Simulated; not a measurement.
**1T-MnI2 bilayer (AA) in a perpendicular field**

What dipole does a perpendicular field induce in the 1T-MnI2 bilayer (AA), and does the gap follow? A positive field points along +c.

Program: an electronic-structure code. Level of theory: plane-wave DFT, PBEsol+U-D3(BJ), built-in PAW. Results are calculated unless marked as measured.

### Step 1. The structure

The cell holds 6 atoms: 4 I and 2 Mn. Cell: a = 3.798 Å, b = 3.798 Å, c = 50.607 Å, α = 90.0°, β = 90.0°, γ = 120.0°. Regions: layer 1: 1T-MnI2, 3 atoms (2 I and 1 Mn); layer 2: 1T-MnI2, 3 atoms (2 I and 1 Mn). Vacuum lies along c.

### Step 2. Relaxing the slab

The starting cell is a guess, so the in-plane lattice and the atoms are relaxed first, with the slab cut off from its images along the normal.

The input, input.yaml:

```yaml
crystal:
  lattice:
    - [3.798453, 0.0, 0.0]
    - [-1.8992265, 3.2895567931, 0.0]
    - [0.0, 0.0, 50.6068765921]
  atoms:
    - { symbol: I, position: [0.6666666667, 0.3333333333, 0.4031072726] }
    - { symbol: Mn, position: [0.0, 0.0, 0.435251504], spin: 4.0 }
    - { symbol: I, position: [0.3333333333, 0.6666666667, 0.4673957353] }
    - { symbol: I, position: [0.6666666667, 0.3333333333, 0.5326042647] }
    - { symbol: Mn, position: [0.0, 0.0, 0.564748496], spin: -4.0 }
    - { symbol: I, position: [0.3333333333, 0.6666666667, 0.5968927274] }
  periodic: [true, true, false]
magnetization:
  spin_polarized: true
kpoints:
  mp_grid: { grid: [12, 12, 1] }
hamiltonian:
  xc: pbesol
  dispersion: d3bj
  hubbard: { sites: [{ species: Mn, l: d, u_eff: 4.0 }] }
scf:
  occupations: { method: fermi_dirac, width: 0.05 }
  convergence: { dr2_threshold: 1.0e-09 }
relax:
  f_tol: 0.004
  max_steps: 90
  cell: {}
output:
  write_potential: true
  write_density: true
  volumetric_format: npy
```

The run is started by

```bash
$ dft run input.yaml --threads 4 --pin off --max-ram 12288MiB --backend cpu --events-out ev --progress --plain --runs-dir out
```

Numbers of over 12 decimals in the logs are rounded to 6 here.

The program printed:

```text
Warning: relax.cell: scf.convergence.dr2_threshold = 1e-9 eV is looser than the 1.52939356596e-10 eV advised for a relaxation that steers and ends on the stress (1e-10 eV for each atom of the cell: 6, times the square of relax.cell.stress_2d_tol = 0.05 N/m over 19.8 Å (the atoms' height at the walk's start and 5 Å past either face), 2.524e-2 GPa, over a crystal's default 0.05). What an SCF threshold leaves in a stress goes as its square root, and in the free energy as the threshold itself, and one threshold admits the most on a small cell: [figures from the program's tests cut] Set scf.convergence.dr2_threshold to 1.52939356596e-10 eV or tighter. [rest of the remark cut]
I: projections on atomic orbitals take those of the free atom [Kr] 4d10 5s2 5p5, of charge +0.00 (hamiltonian.pseudopotentials.projection_atoms); the dataset's partial waves leave at most 9.4e-6 of an orbital's norm unspanned inside its sphere
Mn: projections on atomic orbitals take those of the free atom [Ne] 3s2 3p6 3d5 4s2, of charge +0.00 (hamiltonian.pseudopotentials.projection_atoms); the dataset's partial waves leave at most 9.0e-7 of an orbital's norm unspanned inside its sphere
Engine: dft, aarch64-unknown-linux-gnu
Pseudopotentials: kind: paw
Pseudopotential: I, paw, valence charge 17, recommended cutoff 420 eV (normal), I.paw
Pseudopotential: Mn, paw, valence charge 15, recommended cutoff 420 eV (normal), Mn.paw
Functional definition: PBEsol
  exchange = pbesol_x
  correlation = pbesol_c
Crystal: 6 atoms, lattice volume = 632.344 Å³
Basis set: ecut = 420 eV, 12373 PW (Γ), exchange–correlation on 54×54×720 points (8 copies of the dense FFT grid, shifted against one another)
Bands: 64, of which v1, the nominal top of the filled ones, is band 49 counted from 1 (48 counted from 0)
Symmetry: 6 space group operations
Space group: P3m1 (ITA 156), of the structure as read, at distance tolerance 8.6e-5 Å
Magnetic group: BNS 164.87 (UNI 1317), of the structure as read, at distance tolerance 8.6e-5 Å
k-points: 19 of 144 (time reversal used)
Non-local potential: I, projectors of the file, l = 0: 2, l = 1: 2, l = 2: 2, l = 3: 2
Non-local potential: Mn, projectors of the file, l = 0: 3, l = 1: 2, l = 2: 3, l = 3: 1
PAW form: soft (Blöchl's): semilocal exchange-correlation on the pseudo side does not see the compensation charge
PAW frozen core: I, regenerated for the run's functional, and the local potential with it (the file was generated under x = pbe(κ = 0.804, μ = 0.219515), c = pbe(β = 0.066725))
PAW frozen core: Mn, regenerated for the run's functional, and the local potential with it (the file was generated under x = pbe(κ = 0.804, μ = 0.219515), c = pbe(β = 0.066725))
PAW one-centre angular grid: I, 590 points (default); XC on 64 Gauss nodes
PAW one-centre angular grid: Mn, 590 points (default); XC on 64 Gauss nodes
Initial density: superposition of atomic densities (neutral atoms: chi_scale 0, normalization atom)
Starting moments: Σ|m| = 8 μB on 2 of 6 sites
Starting magnetic order: antiferromagnet; an inversion exchanges its spin sublattices: spin-degenerate at every k-point
Initial wavefunctions: pseudopotential atomic-orbital guess
Functional: x = pbesol(κ = 0.804, μ = 0.123457), c = pbesol(β = 0.046)
iter 1 solved again at ethr=1.17e-3 eV; its pass at ethr=3.10e-3 eV (dr2=1.15e0 eV) is discarded
SCF iter   1: F=—  HF=-37467.671559 eV  |F-HF|=—  |Δ(HF+E_count)|=         —  Δρ=1.77e-2 (↑1.77e-2 ↓1.77e-2)  dr2=1.17e0  dr2_m=1.57e0  M=0.000 μB ∫|m|=9.941 μB  β_m=1.00  ethr=1.17e-3  ⟨swp⟩=4.8  Hψ=20955  notcnv=0  defer=4
preconditioner: auto → Resta (q_TF=auto, 2.000 Å⁻¹)  ε∞=1.9  [insulator: Δε(μ)=0.795 eV  Ē_g=9.928 eV  σ=0.050 eV  W_gap=1.00  n_scr=86 (ndim 8)  ℏωp=9.6 eV  f_vac=0.729  D(μ)=0.00/eV (n_scr^D=0)  ε∞_Penn≈1.9  vacuum switching on, ρ_ref=7.1e-3 e/Å³]
spin=Collinear: Resta preconditioning applied to the charge; magnetization (m = ρ↑ − ρ↓) channel mixes plain (no charge-response kernel on spin).
SCF iter   2: F=—  HF=-37467.658583 eV  |F-HF|=—  |Δ(HF+E_count)|=   1.30e-2  Δρ=3.07e-3 (↑3.07e-3 ↓3.06e-3)  dr2=1.66e-1  dr2_m=8.65e-3  M=0.000 μB ∫|m|=9.953 μB  β_m=1.00  ethr=1.17e-3  ⟨swp⟩=5.0  Hψ=5402  notcnv=0  defer=115
SCF iter   3: F=—  HF=-37467.841072 eV  |F-HF|=—  |Δ(HF+E_count)|=   1.82e-1  Δρ=1.93e-3 (↑1.92e-3 ↓1.93e-3)  dr2=7.02e-2  dr2_m=9.44e-4  M=0.000 μB ∫|m|=9.953 μB  β_m=1.00  ethr=1.69e-4  ⟨swp⟩=3.1  Hψ=3805  notcnv=0  defer=313
SCF iter   4: F=—  HF=-37467.940448 eV  |F-HF|=—  |Δ(HF+E_count)|=   9.94e-2  Δρ=3.57e-4 (↑3.57e-4 ↓3.49e-4)  dr2=1.88e-3  dr2_m=1.03e-4  M=-0.000 μB ∫|m|=9.953 μB  β_m=1.00  ethr=7.16e-5  ⟨swp⟩=3.0  Hψ=4026  notcnv=0  defer=319
SCF iter   5: F=—  HF=-37467.995939 eV  |F-HF|=—  |Δ(HF+E_count)|=   5.55e-2  Δρ=2.44e-4 (↑2.39e-4 ↓2.44e-4)  dr2=4.47e-4  dr2_m=1.42e-4  M=0.000 μB ∫|m|=9.954 μB  β_m=1.00  ethr=1.92e-6  ⟨swp⟩=3.3  Hψ=5037  notcnv=0  defer=321
SCF iter   6: F=—  HF=-37468.023907 eV  |F-HF|=—  |Δ(HF+E_count)|=   2.80e-2  Δρ=1.21e-4 (↑1.20e-4 ↓1.21e-4)  dr2=8.45e-5  dr2_m=5.70e-5  M=0.000 μB ∫|m|=9.955 μB  β_m=1.00  ethr=4.56e-7  ⟨swp⟩=3.0  Hψ=4724  notcnv=0  defer=321
SCF iter   7: F=—  HF=-37468.038487 eV  |F-HF|=—  |Δ(HF+E_count)|=   1.46e-2  Δρ=8.60e-5 (↑8.57e-5 ↓8.60e-5)  dr2=2.10e-5  dr2_m=3.61e-5  M=0.000 μB ∫|m|=9.955 μB  β_m=0.30  ethr=8.62e-8  ⟨swp⟩=3.0  Hψ=4814  notcnv=0  defer=329
Mixer restart at iter 7: flushing history
spin-set hold released at iteration 7 (site moments contracting): the magnetisation degrees of freedom join the quasi-Newton model from the next iteration; the mixer history was flushed
SCF iter   8: F=—  HF=-37468.046309 eV  |F-HF|=—  |Δ(HF+E_count)|=   7.82e-3  Δρ=1.12e-4 (↑1.12e-4 ↓1.12e-4)  dr2=1.78e-5  dr2_m=6.71e-5  M=0.000 μB ∫|m|=9.955 μB  β_m=0.65  ethr=2.14e-8  ⟨swp⟩=3.0  Hψ=4772  notcnv=0  defer=329
SCF iter   9: F=—  HF=-37468.054246 eV  |F-HF|=—  |Δ(HF+E_count)|=   7.94e-3  Δρ=6.19e-5 (↑6.13e-5 ↓6.19e-5)  dr2=8.60e-6  dr2_m=2.00e-5  M=0.000 μB ∫|m|=9.956 μB  β_m=0.76  ethr=1.82e-8  ⟨swp⟩=4.0  Hψ=6776  notcnv=0  defer=329
SCF iter  10: F=—  HF=-37468.054256 eV  |F-HF|=—  |Δ(HF+E_count)|=   1.02e-5  Δρ=3.11e-5 (↑3.11e-5 ↓3.00e-5)  dr2=1.23e-5  dr2_m=2.91e-6  M=-0.000 μB ∫|m|=9.956 μB  β_m=0.70  ethr=8.77e-9  ⟨swp⟩=3.1  Hψ=4911  notcnv=0  defer=329
SCF iter  11: F=—  HF=-37468.054254 eV  |F-HF|=—  |Δ(HF+E_count)|=   2.48e-6  Δρ=8.17e-6 (↑7.87e-6 ↓8.17e-6)  dr2=3.93e-6  dr2_m=5.22e-8  M=0.000 μB ∫|m|=9.956 μB  β_m=0.58  ethr=8.77e-9  ⟨swp⟩=3.1  Hψ=4633  notcnv=0  defer=329
[...]
spin=Collinear: Resta preconditioning applied to the charge; magnetization (m = ρ↑ − ρ↓) channel mixes plain (no charge-response kernel on spin).
SCF iter   2: F=—  HF=-37467.865859 eV  |F-HF|=—  |Δ(HF+E_count)|=   9.81e-2  Δρ=2.85e-3 (↑2.85e-3 ↓2.85e-3)  dr2=1.92e-1  dr2_m=5.23e-3  M=0.000 μB ∫|m|=9.971 μB  β_m=1.00  ethr=6.13e-4  ⟨swp⟩=4.9  Hψ=6003  notcnv=0  defer=120
SCF iter   3: F=—  HF=-37468.421525 eV  |F-HF|=—  |Δ(HF+E_count)|=   5.56e-1  Δρ=1.81e-3 (↑1.81e-3 ↓1.81e-3)  dr2=7.03e-2  dr2_m=6.15e-4  M=-0.000 μB ∫|m|=9.972 μB  β_m=1.00  ethr=1.96e-4  ⟨swp⟩=3.0  Hψ=3659  notcnv=0  defer=172
SCF iter   4: F=—  HF=-37468.690034 eV  |F-HF|=—  |Δ(HF+E_count)|=   2.69e-1  Δρ=3.85e-4 (↑3.84e-4 ↓3.85e-4)  dr2=3.68e-3  dr2_m=3.06e-5  M=0.000 μB ∫|m|=9.972 μB  β_m=1.00  ethr=7.18e-5  ⟨swp⟩=2.8  Hψ=4143  notcnv=0  defer=323
SCF iter   5: F=—  HF=-37468.829823 eV  |F-HF|=—  |Δ(HF+E_count)|=   1.40e-1  Δρ=2.31e-4 (↑2.31e-4 ↓2.27e-4)  dr2=8.49e-4  dr2_m=1.45e-4  M=-0.000 μB ∫|m|=9.973 μB  β_m=1.00  ethr=3.75e-6  ⟨swp⟩=3.0  Hψ=5007  notcnv=0  defer=326
SCF iter   6: F=—  HF=-37468.896036 eV  |F-HF|=—  |Δ(HF+E_count)|=   6.62e-2  Δρ=9.60e-5 (↑9.56e-5 ↓9.60e-5)  dr2=9.07e-5  dr2_m=2.84e-5  M=0.000 μB ∫|m|=9.973 μB  β_m=1.00  ethr=8.66e-7  ⟨swp⟩=3.0  Hψ=4680  notcnv=0  defer=326
SCF iter   7: F=—  HF=-37468.930321 eV  |F-HF|=—  |Δ(HF+E_count)|=   3.43e-2  Δρ=5.65e-5 (↑5.65e-5 ↓5.58e-5)  dr2=1.09e-5  dr2_m=1.67e-5  M=0.000 μB ∫|m|=9.974 μB  β_m=0.30  ethr=9.26e-8  ⟨swp⟩=3.0  Hψ=4761  notcnv=0  defer=326
Mixer restart at iter 7: flushing history
spin-set hold released at iteration 7 (site moments contracting): the magnetisation degrees of freedom join the quasi-Newton model from the next iteration; the mixer history was flushed
SCF iter   8: F=—  HF=-37468.947986 eV  |F-HF|=—  |Δ(HF+E_count)|=   1.77e-2  Δρ=7.60e-5 (↑7.60e-5 ↓7.59e-5)  dr2=1.24e-5  dr2_m=3.44e-5  M=0.000 μB ∫|m|=9.974 μB  β_m=0.65  ethr=1.11e-8  ⟨swp⟩=3.1  Hψ=5779  notcnv=0  defer=326
SCF iter   9: F=—  HF=-37468.965275 eV  |F-HF|=—  |Δ(HF+E_count)|=   1.73e-2  Δρ=4.48e-5 (↑4.48e-5 ↓4.38e-5)  dr2=7.65e-6  dr2_m=1.19e-5  M=0.000 μB ∫|m|=9.974 μB  β_m=0.76  ethr=1.11e-8  ⟨swp⟩=4.0  Hψ=6751  notcnv=0  defer=326
SCF iter  10: F=—  HF=-37468.965280 eV  |F-HF|=—  |Δ(HF+E_count)|=   5.39e-6  Δρ=2.11e-5 (↑1.94e-5 ↓2.11e-5)  dr2=6.79e-6  dr2_m=2.01e-6  M=0.000 μB ∫|m|=9.974 μB  β_m=0.78  ethr=7.80e-9  ⟨swp⟩=3.0  Hψ=4801  notcnv=0  defer=326
SCF iter  11: F=—  HF=-37468.965280 eV  |F-HF|=—  |Δ(HF+E_count)|=   4.36e-7  Δρ=5.64e-6 (↑5.64e-6 ↓5.08e-6)  dr2=3.97e-6  dr2_m=3.56e-8  M=-0.000 μB ∫|m|=9.974 μB  β_m=0.67  ethr=6.93e-9  ⟨swp⟩=3.0  Hψ=4511  notcnv=0  defer=326
SCF iter  12: F=—  HF=-37468.965279 eV  |F-HF|=—  |Δ(HF+E_count)|=   4.99e-7  Δρ=3.55e-6 (↑3.55e-6 ↓3.54e-6)  dr2=6.55e-7  dr2_m=2.10e-9  M=0.000 μB ∫|m|=9.974 μB  β_m=0.51  ethr=4.05e-9  ⟨swp⟩=2.3  Hψ=2881  notcnv=0  defer=326
SCF iter  13: F=—  HF=-37468.965279 eV  |F-HF|=—  |Δ(HF+E_count)|=   1.72e-7  Δρ=1.12e-6 (↑1.11e-6 ↓1.12e-6)  dr2=5.61e-8  dr2_m=5.32e-10  M=0.000 μB ∫|m|=9.974 μB  β_m=0.72  ethr=6.68e-10  ⟨swp⟩=3.4  Hψ=4107  notcnv=0  defer=326
SCF iter  14: F=—  HF=-37468.965279 eV  |F-HF|=—  |Δ(HF+E_count)|=   1.57e-8  Δρ=2.39e-7 (↑2.27e-7 ↓2.39e-7)  dr2=5.67e-9  dr2_m=4.51e-11  M=0.000 μB ∫|m|=9.974 μB  β_m=0.60  ethr=5.72e-11  ⟨swp⟩=3.7  Hψ=4734  notcnv=0  defer=326
SCF iter  15: F=-37468.965279 eV  HF=-37468.965279 eV  |F-HF|=7.64e-10  |Δ(HF+E_count)|=   1.30e-9  Δρ=7.91e-8 (↑7.91e-8 ↓7.48e-8)  dr2=5.13e-10  dr2_m=1.72e-11  M=0.000 μB ∫|m|=9.974 μB  ethr=1.02e-12  ⟨swp⟩=2.9  Hψ=6973  notcnv=0
SCF 1 converged in 15 iterations: F = -37468.965279 eV  dr2 = 5.13e-10
a single-point calculation of the run's input, under the relaxation's own `scf.mixing.negative_modes` where the relaxation goes by `scf.lower_state_search: light` itself or types `scf.max_iter`, was made at the relaxed geometry, from the atoms, in 15 SCF iterations in all. It converged +0.0 meV from the relaxation's final energy, with moments (0.05, 4.59, 0.05, -0.05, -4.59, -0.05 Bohr magnetons, atom by atom), which does not count as lower, and the relaxation's result stands. No further magnetic order was relaxed to its end, and one can end lower (see `relax.adjacent_minimum`).
SCF converged after 11 iterations
an eigenvalue changed by more than its tolerance at an iteration that met the thresholds in force, so the SCF went on 3 times, its first undamped step at iteration 9: the last check found none over its tolerance
Magnetization: 0.0000 μB (49.0000 up, 49.0000 down)
Absolute magnetization: 9.9734 μB (∫|ρ↑−ρ↓|, with the PAW one-centre terms)
Spin contamination: 5.0227 ħ² per cell (⟨S²⟩ above its minimum at these occupations)
Per-site moments (μB) at R_I (Å): [(0.049262, 1.188238), (4.591130, 1.186773), (0.048225, 1.186773), (-0.048225, 1.186773), (-4.591130, 1.186773), (-0.049262, 1.188237)]
Free energy (F): -37468.965279 eV
Harris-Foulkes:  -37468.965279 eV  (|F-HF|=4.07e-10)
Internal energy: -37468.965279 eV  (E = F + TS)
E sigma→0 (E₀):  -37468.965279 eV
Fermi energy:    -4.508662 eV
--- Per-component energies (eV) ---
  E_band       = -3423.561617
  E_kinetic    = 1351.618834
  E_local      = -531851.755295  (includes V_loc(G=0)·N_el)
  E_nonlocal   = 154.976398
  E_hartree    = 265009.656610
  E_xc         = -726.665487
  E_vxc        = -793.561940  (∫ρ·V_xc dr)
  E_hubbard    = 1.087724  (on-site DFT+U / exact-exchange correction)
  E_vhub       = -18.934151  (the Hubbard potential's part of the band-sum identity)
  E_paw        = -21501.890611  (= ΣΔE_a)
  E_vpaw       = -2285.216970  (= ΣTr[D̂ρ^β])
  E_aug_tail   = 0.000137  (compensation charges beyond the density's cutoff)
  E_ewald      = 250093.676425
  E_disp       = -1.657882  (pairwise vdW)
  E_core_change = 1.987869  (= ΣΔE_core)
  E_smearing   = -0.000000  (= −TS)
  E_closure    = 0.000000  (closes the sum)
  Σ components = -37468.965279   (vs F -37468.965279, Δ=0.00e0)
--- Forces (eV/Å), atoms counted from 1 ---
  atom   1  I      0.00000000    -0.00000000    -0.00002274
  atom   2  Mn    -0.00000000    -0.00000000     0.00265774
  atom   3  I     -0.00000000     0.00000000    -0.00299350
  atom   4  I      0.00000000    -0.00000000     0.00300234
  atom   5  Mn     0.00000000    -0.00000000    -0.00267360
  atom   6  I      0.00000000     0.00000000     0.00002958
  max |Σ_I F_I| component: 1.73e-7 eV/Å
--- 2D stress c σ (N/m, compression-positive) ---
        0.032437      -0.000000      -0.000000
       -0.000000       0.032437      -0.000000
       -0.000000      -0.000000       0.000000
  P = ½ c Tr σ = 0.0324 N/m
--- Band table (eV; the first three rows and the last of 38) ---
  k-point 0 ↑: bands = [... 45 lower, -6.2458, -6.2458, -5.7872, -5.7872, -2.7430, -2.7430, -2.7051, -2.2629, ... 11 higher]
  k-point 1 ↑: bands = [... 45 lower, -6.4489, -6.3232, -6.0645, -5.8119, -2.7725, -2.6743, -2.6007, -2.2697, ... 11 higher]
  k-point 2 ↑: bands = [... 45 lower, -6.7299, -6.5221, -6.3692, -5.8743, -2.8527, -2.5121, -2.4433, -2.3742, ... 11 higher]
  k-point 18 ↓: bands = [... 45 lower, -7.5516, -7.4812, -6.6262, -6.5377, -2.5857, -2.3524, -2.3471, -2.2249, ... 11 higher]
  the weakly bound empty levels are not read free of the cell's end (hubbard_term)
--- Relaxed structure (7 steps of the walk, 6 accepted, 1 SCFs on fresh bases) ---
  F+E_penalty+E_count = -37468.96527887 eV   max|allowed force component| = 3.002e-3 eV/Å   (the final SCF, on the basis selected at the relaxed cell)
  cell:  # Å, volume = 721.6782 Å³
    - [4.057903, 0, 0]
    - [-2.028952, 3.514247, 0]
    - [0, 0, 50.6068765921]
  atoms:
    - { symbol: I, position: [0.666667, 0.333333, 0.402235] }
    - { symbol: Mn, position: [0, 0, 0.435352] }
    - { symbol: I, position: [0.333333, 0.666667, 0.468349] }
    - { symbol: I, position: [0.666667, 0.333333, 0.531651] }
    - { symbol: Mn, position: [0, 0, 0.564648] }
    - { symbol: I, position: [0.333333, 0.666667, 0.597765] }
```

Wall time 10 min (4 threads of Arm Neoverse V1, shared host); peak memory 2.4 GiB.

The steps of the relaxation:

```tsv
step	energy less that of the first step (eV)	largest force component (eV/Å)	volume (Å³)
1	0.0000	2.7570	632.34
2	-0.6545	0.6939	661.69
3	-0.8969	0.0513	707.61
4	-0.8938	0.1518	722.62
5	-0.9047	0.0575	717.35
6	-0.9061	0.0309	721.13
7	-0.9062	0.0027	721.68
8*	-0.9110	0.0030	721.68
8*	-0.9110	0.0030	721.68
```

Relaxation steps marked * repeat the geometry before them on a plane-wave basis chosen anew for their cell, so energy and pressure can jump there. Relaxation step 4 was tried and not accepted.

The run keeps the 6 symmetry operations that it works with, so distortions that break them were not tested.

```tsv
cell as run	before	after	change
a (Å)	3.798	4.058	+6.8 %
b (Å)	3.798	4.058	+6.8 %
```

The atoms that moved most (Å, along periodic axes as changes of fractional coordinates times the final cell, across vacuum about the mean position):

```tsv
atom	dx	dy	dz	length
I4	0.000	0.000	-0.048	0.048
I3	0.000	0.000	0.048	0.048
I1	0.000	0.000	-0.044	0.044
I6	0.000	0.000	0.044	0.044
Mn2	0.000	0.000	0.005	0.005
Mn5	0.000	0.000	-0.005	0.005
```

Final coordinates:

```cif
data_structure
_symmetry_space_group_name_H-M 'P 1'
_symmetry_Int_Tables_number 1
_cell_length_a 4.0579
_cell_length_b 4.0579
_cell_length_c 50.6069
_cell_angle_alpha 90.000
_cell_angle_beta 90.000
_cell_angle_gamma 120.000
_cell_volume 721.68
loop_
_atom_site_label
_atom_site_type_symbol
_atom_site_fract_x
_atom_site_fract_y
_atom_site_fract_z
_atom_site_occupancy
I1 I 0.66667 0.33333 0.40223 1
Mn2 Mn 0.00000 0.00000 0.43535 1
I3 I 0.33333 0.66667 0.46835 1
I4 I 0.66667 0.33333 0.53165 1
Mn5 Mn 0.00000 0.00000 0.56465 1
I6 I 0.33333 0.66667 0.59777 1
```

Numbers from this step:

| Quantity | Value |
| --- | --- |
| site moments | 0.04926, 4.591, 0.04822, -0.04822, -4.591, -0.04926 μB |
| gap on the k-mesh | 2.557 eV |

Site moment by atom:

```tsv
atom	site moment (μB)
I1	0.05
Mn2	4.59
I3	0.05
I4	-0.05
Mn5	-4.59
I6	-0.05
```

The lattice constant a goes from 3.798 to 4.058 Å.

(Continued in part 2 of 4.)

[Logs are printed without paths, hosts, clocks, repeated set-up lines and the standing remarks that a program may print on its own settings, such as how far it seeks lower states.]

[Hosts, paths, dates, database ids (printed as entryN), source tags and the programs' standing remarks are cut or masked in the printed files.]

[Maps of the electrostatic potential energy from the program leave out the sawtooth potential of an applied field or a dipole correction, so their vacuum need not be flat; planar profiles and work functions include it.]
